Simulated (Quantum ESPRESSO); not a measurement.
## Magnetic starts on NiTe2 monolayer

Aim: find out whether NiTe2 monolayer keeps magnetic moments.

Main program and level: Quantum ESPRESSO 7.5; PBE with U = 5.1 eV on Ni d, ortho-atomic projectors; plane waves, U on orthogonalised atomic orbitals unless named otherwise, collinear spin, no spin–orbit coupling.

### Step 1. The structure

The cell holds 3 atoms: 1 Ni and 2 Te. Cell: a = 3.861 Å, b = 3.861 Å, c = 17.648 Å, α = 90.0°, β = 90.0°, γ = 120.0°. It derives from NiTe2. one layer cut from the bulk crystal, unrelaxed, 15 A of vacuum. Vacuum lies along c.

### Step 2. Which atoms carry moments

One run in the crystal's own cell, under PBE with U = 5.1 eV on Ni d, ortho-atomic projectors, Quantum ESPRESSO with GBRV potentials, shows which elements keep a moment. Transition or f elements with 0.3 μB or more enter the spin model; moments induced on other atoms do not.

File pw.in:

```
&control
  calculation = 'scf'
  prefix = 'pw'
  outdir = './tmp/'
  pseudo_dir = './pseudo/'
  verbosity = 'low'
/
&system
  ibrav = 0
  nat = 3
  ntyp = 2
  ecutwfc = 45
  ecutrho = 360
  nbnd = 25
  occupations = 'smearing'
  smearing = 'fd'
  degauss = 0.00367493
  nspin = 2
  starting_magnetization(1) = 0.1111
/
&electrons
  conv_thr = 7.5e-09
  electron_maxstep = 120
  mixing_beta = 0.3
  mixing_mode = 'plain'
/
ATOMIC_SPECIES
  Ni 58.6934 Ni.upf
  Te 127.6000 Te.upf
CELL_PARAMETERS angstrom
  3.86099995 0.00000000 0.00000000
  -1.93049998 3.34372404 0.00000000
  0.00000000 0.00000000 17.64850000
ATOMIC_POSITIONS crystal
  Ni 0.00000000 0.00000000 0.50000000
  Te 0.66666667 0.33333333 0.57503500
  Te 0.33333333 0.66666667 0.42496500
K_POINTS automatic
  7 7 1 0 0 0
HUBBARD {ortho-atomic}
U Ni-3d 5.1
```

Run with:

```
$ OMP_NUM_THREADS=1 mpirun -n 4 pw.x -nk 4 -in pw.in > pw.out
```

Output:

```text
Program PWSCF v.7.5 starts
[...]
unit-cell volume          =    1537.5690 (a.u.)^3
     number of atoms/cell      =            3
[...]
number of electrons       =        30.00
     number of Kohn-Sham states=           25
     kinetic-energy cutoff     =      45.0000  Ry
     charge density cutoff     =     360.0000  Ry
     scf convergence threshold =      7.5E-09
[...]
Exchange-correlation= SLA  PW   PBE  PBE
[...]
Hubbard projectors: ortho-atomic
     Hubbard parameters of DFT+U (Dudarev formulation) in eV:
[...]
atomic species   magnetization
[...]
12 Sym. Ops., with inversion, found
[...]
number of k points=     8  Fermi-Dirac smearing, width (Ry)=  0.0037
[...]
Number of occupied Hubbard levels =    8.0000
     Atomic wfc used for Hubbard projectors are orthogonalized
[...]
iteration #  1     ecut=    45.00 Ry     beta= 0.30
[...]
Number of occupied Hubbard levels =    2.2199
     total energy              =    -381.50175230 Ry
     estimated scf accuracy    <      40.75917063 Ry
     total magnetization       =     1.71 Bohr mag/cell
     absolute magnetization    =     1.79 Bohr mag/cell
     iteration #  2     ecut=    45.00 Ry     beta= 0.30
[...]
total energy              =    -395.40362286 Ry
     estimated scf accuracy    <      26.05757828 Ry
     total magnetization       =     0.04 Bohr mag/cell
     absolute magnetization    =     0.17 Bohr mag/cell
     iteration #  3     ecut=    45.00 Ry     beta= 0.30
[...]
total energy              =    -395.04917149 Ry
     estimated scf accuracy    <       6.91602724 Ry
     total magnetization       =     0.11 Bohr mag/cell
     absolute magnetization    =     0.13 Bohr mag/cell
[...]
total energy              =    -396.12087968 Ry
[...]
iteration # 20     ecut=    45.00 Ry     beta= 0.30
[...]
total energy              =    -396.12087970 Ry
     estimated scf accuracy    <       0.00000001 Ry
     total magnetization       =     0.07 Bohr mag/cell
     absolute magnetization    =     0.27 Bohr mag/cell
     iteration # 21     ecut=    45.00 Ry     beta= 0.30
[...]
Magnetic moment per site  (integrated on atomic sphere of radius R)
     atom   1 (R=0.277)  charge= 16.9895  magn=  0.1655
     atom   2 (R=0.277)  charge=  2.8022  magn= -0.0232
     atom   3 (R=0.277)  charge=  2.8022  magn= -0.0232
     End of self-consistent calculation
     =================== HUBBARD OCCUPATIONS ===================
     ------------------------ ATOM    1 ------------------------
     Tr[ns(  1)] (up, down, total) =   4.48901  4.32265  8.81166
     Atomic magnetic moment for atom   1 =   0.16636
     SPIN  1
     eigenvalues:
       0.788  0.788  0.970  0.971  0.971
     eigenvectors (columns):
       0.000 -0.000 -1.000 -0.000 -0.000
       0.793  0.071 -0.000  0.285  0.533
[...]
occupation matrix ns (before diag.):
[...]
SPIN  2
     eigenvalues:
[...]
eigenvectors (columns):
[...]
occupation matrix ns (before diag.):
[...]
-0.000  0.000  0.126  0.877  0.000
      -0.000  0.126 -0.000  0.000  0.877
     Number of occupied Hubbard levels =    8.8117
 ------ SPIN UP ------------
          k = 0.0000 0.0000 0.0000 (  7901 PWs)   bands (ev):
  -102.9388 -63.3962 -63.3962 -63.3229 -13.4366 -11.4136  -5.2906  -4.5730
    -4.5730  -3.7998  -3.7998  -2.9209  -0.8824  -0.0384  -0.0384   0.9517
     0.9517   3.4103   3.7086   4.3275   4.5204   5.7754   5.8655   5.8655
     6.3230
          k = 0.0000 0.1650 0.0000 (  7839 PWs)   bands (ev):
[...]
6.9642
          k = 0.0000 0.3299 0.0000 (  7838 PWs)   bands (ev):
[...]
7.7481
[...]
------ SPIN DOWN ----------
[...]
k = 0.1429 0.5774 0.0000 (  7846 PWs)   bands (ev):
[...]
8.0399
          k = 0.2857 0.4949 0.0000 (  7854 PWs)   bands (ev):
[...]
-4.7480  -3.8103  -3.4635  -3.3040  -3.1905  -2.7327  -2.2605  -0.1224
     0.4471   4.4156   5.3497   6.6433   6.7806   7.0938   7.1913   7.7452
     7.8829
     the Fermi energy is    -0.2942 ev
!    total energy              =    -396.12087972 Ry
     estimated scf accuracy    <          1.3E-09 Ry
     smearing contrib. (-TS)   =      -0.00055705 Ry
     internal energy E=F+TS    =    -396.12032267 Ry
     The total energy is F=E-TS. E is the sum of the following terms:
     one-electron contribution =   -1193.45513704 Ry
     hartree contribution      =     599.49492799 Ry
     xc contribution           =     -64.49795845 Ry
     ewald contribution        =     262.16523336 Ry
     Hubbard energy            =       0.17261147 Ry
     total magnetization       =     0.07 Bohr mag/cell
     absolute magnetization    =     0.27 Bohr mag/cell
     convergence has been achieved in  21 iterations
=------------------------------------------------------------------------------=
   JOB DONE.
=------------------------------------------------------------------------------=
```

Elapsed: 41 s, on 4 MPI ranks of Arm Neoverse V2, shared host; peak memory 1.2 GiB.

Spin moment in the sphere by atom:

```tsv
atom	spin moment in the sphere (μB)
Ni1	0.166
Te2	-0.023
Te3	-0.023
```

The run ends ferromagnetic; no element reaches 0.3 μB.

### Step 3. Parallel start

The parallel start is run again with a narrower occupation width, which is kinder to small moments.

pw.in: that of step 2 with these lines changed.

```diff
@@ -16,3 +16,3 @@
   smearing = 'fd'
-  degauss = 0.00367493
+  degauss = 0.00293995
   nspin = 2
```

Output:

```text
[banner, memory and clock lines left out]
Program PWSCF v.7.5 starts
[...]
unit-cell volume          =    1537.5690 (a.u.)^3
     number of atoms/cell      =            3
[...]
number of electrons       =        30.00
     number of Kohn-Sham states=           25
     kinetic-energy cutoff     =      45.0000  Ry
     charge density cutoff     =     360.0000  Ry
     scf convergence threshold =      7.5E-09
[...]
Exchange-correlation= SLA  PW   PBE  PBE
[...]
Hubbard projectors: ortho-atomic
     Hubbard parameters of DFT+U (Dudarev formulation) in eV:
[...]
atomic species   magnetization
[...]
12 Sym. Ops., with inversion, found
[...]
number of k points=     8  Fermi-Dirac smearing, width (Ry)=  0.0029
[...]
Number of occupied Hubbard levels =    8.0000
     Atomic wfc used for Hubbard projectors are orthogonalized
[...]
iteration #  1     ecut=    45.00 Ry     beta= 0.30
[...]
Number of occupied Hubbard levels =    2.2207
     total energy              =    -381.50582209 Ry
     estimated scf accuracy    <      40.74884108 Ry
     total magnetization       =     1.72 Bohr mag/cell
     absolute magnetization    =     1.80 Bohr mag/cell
     iteration #  2     ecut=    45.00 Ry     beta= 0.30
[...]
total energy              =    -395.40418784 Ry
     estimated scf accuracy    <      26.04578426 Ry
     total magnetization       =     0.04 Bohr mag/cell
     absolute magnetization    =     0.17 Bohr mag/cell
     iteration #  3     ecut=    45.00 Ry     beta= 0.30
[...]
total energy              =    -395.04808047 Ry
     estimated scf accuracy    <       6.91645234 Ry
     total magnetization       =     0.11 Bohr mag/cell
     absolute magnetization    =     0.13 Bohr mag/cell
[...]
total energy              =    -396.12078509 Ry
[...]
iteration # 23     ecut=    45.00 Ry     beta= 0.30
[...]
total energy              =    -396.12078515 Ry
     estimated scf accuracy    <       0.00000001 Ry
     total magnetization       =     0.08 Bohr mag/cell
     absolute magnetization    =     0.29 Bohr mag/cell
     iteration # 24     ecut=    45.00 Ry     beta= 0.30
[...]
Magnetic moment per site  (integrated on atomic sphere of radius R)
     atom   1 (R=0.277)  charge= 16.9892  magn=  0.1751
     atom   2 (R=0.277)  charge=  2.8022  magn= -0.0246
     atom   3 (R=0.277)  charge=  2.8022  magn= -0.0246
     End of self-consistent calculation
     =================== HUBBARD OCCUPATIONS ===================
     ------------------------ ATOM    1 ------------------------
     Tr[ns(  1)] (up, down, total) =   4.49358  4.31751  8.81108
     Atomic magnetic moment for atom   1 =   0.17607
     SPIN  1
     eigenvalues:
       0.790  0.790  0.970  0.971  0.971
     eigenvectors (columns):
       0.000 -0.000 -1.000 -0.000 -0.000
       0.793  0.071 -0.000  0.285  0.533
[...]
occupation matrix ns (before diag.):
[...]
SPIN  2
     eigenvalues:
[...]
eigenvectors (columns):
[...]
occupation matrix ns (before diag.):
[...]
-0.000  0.000  0.127  0.876  0.000
      -0.000  0.127 -0.000  0.000  0.876
     Number of occupied Hubbard levels =    8.8111
 ------ SPIN UP ------------
          k = 0.0000 0.0000 0.0000 (  7901 PWs)   bands (ev):
  -102.9499 -63.4070 -63.4070 -63.3338 -13.4369 -11.4135  -5.2933  -4.5834
    -4.5834  -3.8140  -3.8140  -2.9256  -0.8819  -0.0385  -0.0385   0.9460
     0.9460   3.4106   3.7085   4.3272   4.5204   5.7741   5.8642   5.8642
     6.3232
          k = 0.0000 0.1650 0.0000 (  7839 PWs)   bands (ev):
[...]
6.9634
          k = 0.0000 0.3299 0.0000 (  7838 PWs)   bands (ev):
[...]
7.7473
[...]
------ SPIN DOWN ----------
[...]
k = 0.1429 0.5774 0.0000 (  7846 PWs)   bands (ev):
[...]
8.0396
          k = 0.2857 0.4949 0.0000 (  7854 PWs)   bands (ev):
[...]
-4.7482  -3.8101  -3.4596  -3.3031  -3.1848  -2.7295  -2.2591  -0.1172
     0.4514   4.4147   5.3493   6.6429   6.7806   7.0933   7.1901   7.7444
     7.8828
     the Fermi energy is    -0.2973 ev
!    total energy              =    -396.12078517 Ry
     estimated scf accuracy    <          4.7E-10 Ry
     smearing contrib. (-TS)   =      -0.00031911 Ry
     internal energy E=F+TS    =    -396.12046606 Ry
     The total energy is F=E-TS. E is the sum of the following terms:
     one-electron contribution =   -1193.44834887 Ry
     hartree contribution      =     599.48799860 Ry
     xc contribution           =     -64.49784905 Ry
     ewald contribution        =     262.16523336 Ry
     Hubbard energy            =       0.17249989 Ry
     total magnetization       =     0.08 Bohr mag/cell
     absolute magnetization    =     0.29 Bohr mag/cell
     convergence has been achieved in  24 iterations
```

The job ended after 45 s (4 MPI ranks; peak memory 1.2 GiB).

Spin moment in the sphere by atom:

```tsv
atom	spin moment in the sphere (μB)
Ni1	0.175
Te2	-0.025
Te3	-0.025
```

The run ends ferromagnetic.

### Step 4. Results

```json
{
  "start “parallel +”": "ferromagnetic, largest moment 0.175 μB, 0.0 meV an atom"
}
```

**Reading.** NiTe2 monolayer kept no moment of 0.3 μB in the first parallel run. Of the further starts the lowest ends ferromagnetic, with moments up to 0.17 μB. Moments of this size hang on the mesh and the occupation width. Energies are taken at zero occupation width, and those of different cells carry their own mesh errors.

[Logs and program files are shortened in this print: banners, set-up blocks, solver, clock and traceback lines can be left out without a mark of their own.]

[Logs are printed without paths, hosts, clocks, repeated set-up lines and the standing remarks that a program may print on its own settings, such as how far it seeks lower states.]

[Hosts, paths, dates, database ids (printed as entryN), source tags and the programs' standing remarks are cut or masked in the printed files.]

[Where a cell is said to come from a database of computed structures, the database is the Materials Project.]
